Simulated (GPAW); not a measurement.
# Settings that the conductance of a W chain with an O atom bridging one bond needs, part 3 of 4

Wanted: a convergence study of zero-bias transport through a W chain with an O atom bridging one bond, with run times.

GPAW 26.7.0; GPAW LCAO, PAW setups; Landauer transmission from Green's functions with principal layers (ASE), zero bias.

So far, conductance (G₀): step 2 (base settings) 4.74; step 7 (grid spacing 0.3 Å) 4.74; step 8 (grid spacing 0.26 Å) 4.86; step 9 (grid spacing 0.22 Å) 4.74; step 13 (another cell) 4.76.

## 14. Width of the vacuum box, box 6 Å

The cell differs from the one that the last finished run ended in (a 5.000 → 6.000 Å, b 5.000 → 6.000 Å).

Contents of run.py:

```python
import json
import numpy as np
from ase import Atoms
from ase.transport.calculators import TransportCalculator
from gpaw import GPAW, FermiDirac
from gpaw.lcao.tools import get_lcao_hamiltonian
from scipy.linalg import eigh

# The junction with lead layers at both ends, along the third cell vector
device = Atoms(
    ['W', 'W', 'W', 'W', 'W', 'W', 'W', 'O', 'W', 'W', 'W', 'W', 'W', 'W', 'W'],
    positions=[
        [3.00000, 3.00000, 1.12500],
        [3.00000, 3.00000, 3.37500],
        [3.00000, 3.00000, 5.62500],
        [3.00000, 3.00000, 7.87500],
        [3.00000, 3.00000, 10.12500],
        [3.00000, 3.00000, 12.37500],
        [3.00000, 3.00000, 14.62500],
        [4.08709, 3.00000, 15.85000],
        [3.00000, 3.00000, 17.07500],
        [3.00000, 3.00000, 19.32500],
        [3.00000, 3.00000, 21.57500],
        [3.00000, 3.00000, 23.82500],
        [3.00000, 3.00000, 26.07500],
        [3.00000, 3.00000, 28.32500],
        [3.00000, 3.00000, 30.57500]],
    cell=[[6.0, 0.0, 0.0], [0.0, 6.0, 0.0], [0.0, 0.0, 31.7]],
    pbc=True)

# One principal layer of the lead: the first 5 atoms of the device
lead = Atoms(
    ['W', 'W', 'W', 'W', 'W'],
    positions=[
        [3.00000, 3.00000, 1.12500],
        [3.00000, 3.00000, 3.37500],
        [3.00000, 3.00000, 5.62500],
        [3.00000, 3.00000, 7.87500],
        [3.00000, 3.00000, 10.12500]],
    cell=[[6.0, 0.0, 0.0], [0.0, 6.0, 0.0], [0.0, 0.0, 11.25]],
    pbc=True)

settings = dict(mode='lcao', basis='dzp', xc='PBE', h=0.18,
                occupations=FermiDirac(0.1), maxiter=250,
                mixer=dict(beta=0.1, nmaxold=8, weight=100.0),
                convergence=dict(density=0.0001))
energies = np.arange(-2, 2 + 1e-9, 0.05)
eta = 0.0001
n1, n2 = 1, 1
# k and -k transmit alike, so half of the mesh across the current serves
mesh = [(i, j) for i in range(n1) for j in range(n2) if (i, j) <= (-i % n1, -j % n2)]
weights = np.array([1 if (i, j) == (-i % n1, -j % n2) else 2 for i, j in mesh]) / (n1 * n2)

# [... helper functions left out ...]
fermi_lead = ground_state(lead, (1, 1, 10), 'lead.txt')
fermi_device = ground_state(device, (1, 1, 3), 'device.txt')
# [... loop over the mesh left out, but for ...]
        # Shift the lead onto the potential of the device's first layer
        shift = ((H[:, 0, 0] - H0[:, 0, 0]) / S0[0, 0]).real.mean()
# [...]
kT = 8.617333e-5 * 77
bias = [0.1, 0.2, 0.5, 1.0, 1.5, 2.0]
# [... integrals and printing left out ...]
```

The run is started by

```bash
OMP_NUM_THREADS=1 OPENBLAS_NUM_THREADS=2 python run.py
```

The program printed:

```text
basis functions: device 419, principal layer 145
Fermi level: lead -0.6818 eV, device -0.6199 eV; lead shifted by -0.0002 eV
largest coupling past the next layer 7.88e-06 eV, largest misfit of the first layer 0.030 eV
  E-E_F (eV)   T (one spin)  [channel counts left out]
    -2.000    1.7470e+00
    -1.950    1.7921e+00
    -1.900    1.8376e+00
    -1.850    1.8839e+00
    -1.800    1.9314e+00
    -1.750    1.9799e+00
    -1.700    2.0291e+00
    -1.650    2.0789e+00
    -1.600    2.1288e+00
    -1.550    2.1787e+00
    -1.500    2.2283e+00
    -1.450    2.2777e+00
    -1.400    2.3265e+00
    -1.350    2.3755e+00
    -1.300    2.4244e+00
    -1.250    2.4737e+00
[...]
1.650    3.3070e+00
     1.700    3.1378e+00
     1.750    2.9289e+00
     1.800    2.6501e+00
     1.850    2.1051e+00
     1.900    1.8418e+00
     1.950    1.7836e+00
     2.000    1.7434e+00
conductance at 77 K: 4.7228 G0 a cell; thermopower -0.08285 uV/K
current from the zero-bias T(E) at 0.1 V: 36.585 uA
current from the zero-bias T(E) at 0.2 V: 73.135 uA
current from the zero-bias T(E) at 0.5 V: 182.22 uA
current from the zero-bias T(E) at 1.0 V: 359.44 uA
current from the zero-bias T(E) at 1.5 V: 522.2 uA
current from the zero-bias T(E) at 2.0 V: 664.87 uA
```

The job ended after 4.3 min (2 threads of Intel Xeon Platinum 8559C (Emerald Rapids), shared host; peak memory 1.3 GiB).

This step gave:

```yaml
conductance: 4.723 G₀
largest_coupling_past_the_next_principal_layer: 7.88e-6 eV
largest_misfit_of_the_first_principal_layer: 0.03008 eV
shift_that_aligns_the_lead: -1.98e-4 eV
transmission_at_the_fermi_level_one_spin: 4.723
```

One spin. The transmission, zone mean by energy, zero at the Fermi level:

energy (eV), transmission, zone mean and a bar from the least value:
```
    -2.00       1.75 
    -1.85       1.88 #
    -1.70       2.03 ###
    -1.60       2.13 ####
    -1.45       2.28 #####
    -1.30       2.42 #######
    -1.15       2.58 ########
    -1.05       2.69 #########
    -0.90       2.89 ###########
    -0.75       3.06 #############
    -0.60       3.98 ######################
    -0.50       4.24 #########################
    -0.35       4.50 ############################
    -0.20       4.64 #############################
    -0.05       4.71 ##############################
     0.00       4.72 ##############################
     0.05       4.73 ##############################
     0.15       4.74 ##############################
     0.20       4.73 ##############################
     0.35       4.71 ##############################
     0.50       4.67 #############################
     0.60       4.62 #############################
     0.75       4.54 ############################
     0.90       4.42 ###########################
     1.05       4.28 #########################
     1.15       4.17 ########################
     1.30       3.99 #######################
     1.45       3.76 ####################
     1.60       3.45 #################
     1.70       3.14 ##############
     1.85       2.11 ####
     2.00       1.74
```

Not self-consistent under bias; the bias window is split evenly. Current through one cell, from the zero-bias transmission against bias:

```csv
bias (V),"current through one cell, from the zero-bias transmission (mA)"
0.100,0.0366
0.200,0.0731
0.500,0.182
1.000,0.359
1.500,0.522
2.000,0.665
```

The conductance, 4.72 G₀, lies 0.4 % below that of the base run.

## 15. Varying the width of the vacuum box, box 7.5 × 7.5 Å

The cell differs from the one that the last finished run ended in (a 6.000 → 7.500 Å, b 6.000 → 7.500 Å).

run.py: that of step 14 with these lines changed.

```diff
@@ -12,18 +12,18 @@
     positions=[
-        [3.00000, 3.00000, 1.12500],
-        [3.00000, 3.00000, 3.37500],
-        [3.00000, 3.00000, 5.62500],
-        [3.00000, 3.00000, 7.87500],
-        [3.00000, 3.00000, 10.12500],
-        [3.00000, 3.00000, 12.37500],
-        [3.00000, 3.00000, 14.62500],
-        [4.08709, 3.00000, 15.85000],
-        [3.00000, 3.00000, 17.07500],
-        [3.00000, 3.00000, 19.32500],
-        [3.00000, 3.00000, 21.57500],
-        [3.00000, 3.00000, 23.82500],
-        [3.00000, 3.00000, 26.07500],
-        [3.00000, 3.00000, 28.32500],
-        [3.00000, 3.00000, 30.57500]],
-    cell=[[6.0, 0.0, 0.0], [0.0, 6.0, 0.0], [0.0, 0.0, 31.7]],
+        [3.75000, 3.75000, 1.12500],
+        [3.75000, 3.75000, 3.37500],
+        [3.75000, 3.75000, 5.62500],
+        [3.75000, 3.75000, 7.87500],
+        [3.75000, 3.75000, 10.12500],
+        [3.75000, 3.75000, 12.37500],
+        [3.75000, 3.75000, 14.62500],
+        [4.83709, 3.75000, 15.85000],
+        [3.75000, 3.75000, 17.07500],
+        [3.75000, 3.75000, 19.32500],
+        [3.75000, 3.75000, 21.57500],
+        [3.75000, 3.75000, 23.82500],
+        [3.75000, 3.75000, 26.07500],
+        [3.75000, 3.75000, 28.32500],
+        [3.75000, 3.75000, 30.57500]],
+    cell=[[7.5, 0.0, 0.0], [0.0, 7.5, 0.0], [0.0, 0.0, 31.7]],
     pbc=True)
@@ -34,8 +34,8 @@
     positions=[
-        [3.00000, 3.00000, 1.12500],
-        [3.00000, 3.00000, 3.37500],
-        [3.00000, 3.00000, 5.62500],
-        [3.00000, 3.00000, 7.87500],
-        [3.00000, 3.00000, 10.12500]],
-    cell=[[6.0, 0.0, 0.0], [0.0, 6.0, 0.0], [0.0, 0.0, 11.25]],
+        [3.75000, 3.75000, 1.12500],
+        [3.75000, 3.75000, 3.37500],
+        [3.75000, 3.75000, 5.62500],
+        [3.75000, 3.75000, 7.87500],
+        [3.75000, 3.75000, 10.12500]],
+    cell=[[7.5, 0.0, 0.0], [0.0, 7.5, 0.0], [0.0, 0.0, 11.25]],
     pbc=True)
```

The program printed:

```text
basis functions: device 419, principal layer 145
Fermi level: lead -1.9405 eV, device -1.9070 eV; lead shifted by 0.0050 eV
largest coupling past the next layer 7.88e-06 eV, largest misfit of the first layer 0.031 eV
  E-E_F (eV)   T (one spin)  [channel counts left out]
    -2.000    1.7423e+00
    -1.950    1.8131e+00
    -1.900    1.8807e+00
[...]
1.950    2.5505e-01
     2.000    1.4667e-01
conductance at 77 K: 4.7316 G0 a cell; thermopower -0.07912 uV/K
current from the zero-bias T(E) at 0.1 V: 36.654 uA
current from the zero-bias T(E) at 0.2 V: 73.275 uA
current from the zero-bias T(E) at 0.5 V: 182.57 uA
current from the zero-bias T(E) at 1.0 V: 360.27 uA
current from the zero-bias T(E) at 1.5 V: 523.55 uA
current from the zero-bias T(E) at 2.0 V: 665.04 uA
```

Elapsed: 4 min, on 2 threads; peak memory 1.4 GiB.

One spin. Transmission, zone mean against energy, zero at the Fermi level:

```csv
energy (eV),"transmission, zone mean"
-2.00,1.74
-1.85,1.94
-1.70,2.08
-1.60,2.16
-1.45,2.29
-1.30,2.44
-1.15,2.60
-1.05,2.71
-0.90,2.90
-0.75,3.14
-0.60,4.01
-0.50,4.29
-0.35,4.52
-0.20,4.65
-0.05,4.72
0.00,4.73
0.05,4.74
0.15,4.74
0.20,4.74
0.35,4.71
0.50,4.66
0.60,4.60
0.75,4.49
0.90,4.33
1.05,4.15
1.15,4.01
1.30,3.77
1.45,3.44
1.60,2.96
1.70,2.53
1.85,1.43
2.00,0.147
```

The conductance, 4.73 G₀, lies 0.2 % below that of the base run.

## 16. Width of the vacuum box, box 11 × 11 Å

The cell differs from the one that the last finished run ended in (a 7.500 → 11.000 Å, b 7.500 → 11.000 Å).

run.py: that of step 15 with these lines changed.

```diff
@@ -12,18 +12,18 @@
     positions=[
-        [3.75000, 3.75000, 1.12500],
-        [3.75000, 3.75000, 3.37500],
-        [3.75000, 3.75000, 5.62500],
-        [3.75000, 3.75000, 7.87500],
-        [3.75000, 3.75000, 10.12500],
-        [3.75000, 3.75000, 12.37500],
-        [3.75000, 3.75000, 14.62500],
-        [4.83709, 3.75000, 15.85000],
-        [3.75000, 3.75000, 17.07500],
-        [3.75000, 3.75000, 19.32500],
-        [3.75000, 3.75000, 21.57500],
-        [3.75000, 3.75000, 23.82500],
-        [3.75000, 3.75000, 26.07500],
-        [3.75000, 3.75000, 28.32500],
-        [3.75000, 3.75000, 30.57500]],
-    cell=[[7.5, 0.0, 0.0], [0.0, 7.5, 0.0], [0.0, 0.0, 31.7]],
+        [5.50000, 5.50000, 1.12500],
+        [5.50000, 5.50000, 3.37500],
+        [5.50000, 5.50000, 5.62500],
+        [5.50000, 5.50000, 7.87500],
+        [5.50000, 5.50000, 10.12500],
+        [5.50000, 5.50000, 12.37500],
+        [5.50000, 5.50000, 14.62500],
+        [6.58709, 5.50000, 15.85000],
+        [5.50000, 5.50000, 17.07500],
+        [5.50000, 5.50000, 19.32500],
+        [5.50000, 5.50000, 21.57500],
+        [5.50000, 5.50000, 23.82500],
+        [5.50000, 5.50000, 26.07500],
+        [5.50000, 5.50000, 28.32500],
+        [5.50000, 5.50000, 30.57500]],
+    cell=[[11.0, 0.0, 0.0], [0.0, 11.0, 0.0], [0.0, 0.0, 31.7]],
     pbc=True)
@@ -34,8 +34,8 @@
     positions=[
-        [3.75000, 3.75000, 1.12500],
-        [3.75000, 3.75000, 3.37500],
-        [3.75000, 3.75000, 5.62500],
-        [3.75000, 3.75000, 7.87500],
-        [3.75000, 3.75000, 10.12500]],
-    cell=[[7.5, 0.0, 0.0], [0.0, 7.5, 0.0], [0.0, 0.0, 11.25]],
+        [5.50000, 5.50000, 1.12500],
+        [5.50000, 5.50000, 3.37500],
+        [5.50000, 5.50000, 5.62500],
+        [5.50000, 5.50000, 7.87500],
+        [5.50000, 5.50000, 10.12500]],
+    cell=[[11.0, 0.0, 0.0], [0.0, 11.0, 0.0], [0.0, 0.0, 11.25]],
     pbc=True)
```

The program printed:

```text
basis functions: device 419, principal layer 145
Fermi level: lead -3.2268 eV, device -3.2161 eV; lead shifted by 0.0065 eV
largest coupling past the next layer 7.88e-06 eV, largest misfit of the first layer 0.032 eV
  E-E_F (eV)   T (one spin)  [channel counts left out]
    -2.000    1.6628e+00
    -1.950    1.7389e+00
    -1.900    1.8094e+00
[...]
1.950    5.6701e-01
     2.000    5.0996e-01
conductance at 77 K: 4.7391 G0 a cell; thermopower -0.08095 uV/K
current from the zero-bias T(E) at 0.1 V: 36.712 uA
current from the zero-bias T(E) at 0.2 V: 73.386 uA
current from the zero-bias T(E) at 0.5 V: 182.77 uA
current from the zero-bias T(E) at 1.0 V: 360.23 uA
current from the zero-bias T(E) at 1.5 V: 522.9 uA
current from the zero-bias T(E) at 2.0 V: 663.22 uA
```

The job ended after 3.9 min (2 threads; peak memory 2.2 GiB).

One spin. Table of transmission, zone mean by energy, zero at the Fermi level:

energy (eV), transmission, zone mean and a bar from the least value:
```
    -2.00       1.66 ########
    -1.85       1.87 ##########
    -1.70       2.02 ###########
    -1.60       2.12 ###########
    -1.45       2.27 ############
    -1.30       2.44 ##############
    -1.15       2.60 ###############
    -1.05       2.71 ################
    -0.90       2.89 #################
    -0.75       3.13 ###################
    -0.60       4.00 #########################
    -0.50       4.28 ###########################
    -0.35       4.51 ############################
    -0.20       4.65 #############################
    -0.05       4.73 ##############################
     0.00       4.74 ##############################
     0.05       4.75 ##############################
     0.10       4.75 ##############################
     0.20       4.75 ##############################
     0.35       4.71 ##############################
     0.50       4.64 #############################
     0.60       4.58 #############################
     0.75       4.45 ############################
     0.90       4.28 ###########################
     1.05       4.08 #########################
     1.15       3.93 ########################
     1.30       3.64 ######################
     1.45       3.14 ###################
     1.60       2.48 ##############
     1.70       1.24 #####
     1.85       0.77 ##
     2.00       0.51
```

The conductance equals that of the base run to 0.2 %.

## 17. Width of the vacuum box, box 13 × 13 Å

The cell differs from the one that the last finished run ended in (a 11.000 → 13.000 Å, b 11.000 → 13.000 Å).

run.py: that of step 16 with these lines changed.

```diff
@@ -12,18 +12,18 @@
     positions=[
-        [5.50000, 5.50000, 1.12500],
-        [5.50000, 5.50000, 3.37500],
-        [5.50000, 5.50000, 5.62500],
-        [5.50000, 5.50000, 7.87500],
-        [5.50000, 5.50000, 10.12500],
-        [5.50000, 5.50000, 12.37500],
-        [5.50000, 5.50000, 14.62500],
-        [6.58709, 5.50000, 15.85000],
-        [5.50000, 5.50000, 17.07500],
-        [5.50000, 5.50000, 19.32500],
-        [5.50000, 5.50000, 21.57500],
-        [5.50000, 5.50000, 23.82500],
-        [5.50000, 5.50000, 26.07500],
-        [5.50000, 5.50000, 28.32500],
-        [5.50000, 5.50000, 30.57500]],
-    cell=[[11.0, 0.0, 0.0], [0.0, 11.0, 0.0], [0.0, 0.0, 31.7]],
+        [6.50000, 6.50000, 1.12500],
+        [6.50000, 6.50000, 3.37500],
+        [6.50000, 6.50000, 5.62500],
+        [6.50000, 6.50000, 7.87500],
+        [6.50000, 6.50000, 10.12500],
+        [6.50000, 6.50000, 12.37500],
+        [6.50000, 6.50000, 14.62500],
+        [7.58709, 6.50000, 15.85000],
+        [6.50000, 6.50000, 17.07500],
+        [6.50000, 6.50000, 19.32500],
+        [6.50000, 6.50000, 21.57500],
+        [6.50000, 6.50000, 23.82500],
+        [6.50000, 6.50000, 26.07500],
+        [6.50000, 6.50000, 28.32500],
+        [6.50000, 6.50000, 30.57500]],
+    cell=[[13.0, 0.0, 0.0], [0.0, 13.0, 0.0], [0.0, 0.0, 31.7]],
     pbc=True)
@@ -34,8 +34,8 @@
     positions=[
-        [5.50000, 5.50000, 1.12500],
-        [5.50000, 5.50000, 3.37500],
-        [5.50000, 5.50000, 5.62500],
-        [5.50000, 5.50000, 7.87500],
-        [5.50000, 5.50000, 10.12500]],
-    cell=[[11.0, 0.0, 0.0], [0.0, 11.0, 0.0], [0.0, 0.0, 11.25]],
+        [6.50000, 6.50000, 1.12500],
+        [6.50000, 6.50000, 3.37500],
+        [6.50000, 6.50000, 5.62500],
+        [6.50000, 6.50000, 7.87500],
+        [6.50000, 6.50000, 10.12500]],
+    cell=[[13.0, 0.0, 0.0], [0.0, 13.0, 0.0], [0.0, 0.0, 11.25]],
     pbc=True)
```

The program printed:

```text
basis functions: device 419, principal layer 145
Fermi level: lead -3.5578 eV, device -3.5513 eV; lead shifted by 0.0078 eV
largest coupling past the next layer 7.88e-06 eV, largest misfit of the first layer 0.036 eV
  E-E_F (eV)   T (one spin)  [channel counts left out]
    -2.000    1.6611e+00
    -1.950    1.7385e+00
    -1.900    1.8099e+00
[...]
1.950    3.4499e-01
     2.000    2.2375e-01
conductance at 77 K: 4.7408 G0 a cell; thermopower -0.08252 uV/K
current from the zero-bias T(E) at 0.1 V: 36.725 uA
current from the zero-bias T(E) at 0.2 V: 73.412 uA
current from the zero-bias T(E) at 0.5 V: 182.83 uA
current from the zero-bias T(E) at 1.0 V: 360.32 uA
current from the zero-bias T(E) at 1.5 V: 523.1 uA
current from the zero-bias T(E) at 2.0 V: 663.47 uA
```

The job ended after 4.3 min (2 threads; peak memory 2.8 GiB).

The conductance equals that of the base run to 0.2 %.

## 18. Convergence in the width of the vacuum box

The runs and the base run on one axis.

This step: convergence of the conductance (GPAW 26.7.0).

The conductance by width of the vacuum box:

```csv
width of the vacuum box (Å),conductance (G₀)
5.00,4.76
6.00,4.72
7.50,4.73
9.00,4.74
11.00,4.74
13.00,4.74
```

[end of part 3 of 4]

[Logs are printed without paths, hosts, clocks, repeated set-up lines and the standing remarks that a program may print on its own settings, such as how far it seeks lower states.]

[Hosts, paths, dates, database ids (printed as entryN), source tags and the programs' standing remarks are cut or masked in the printed files.]
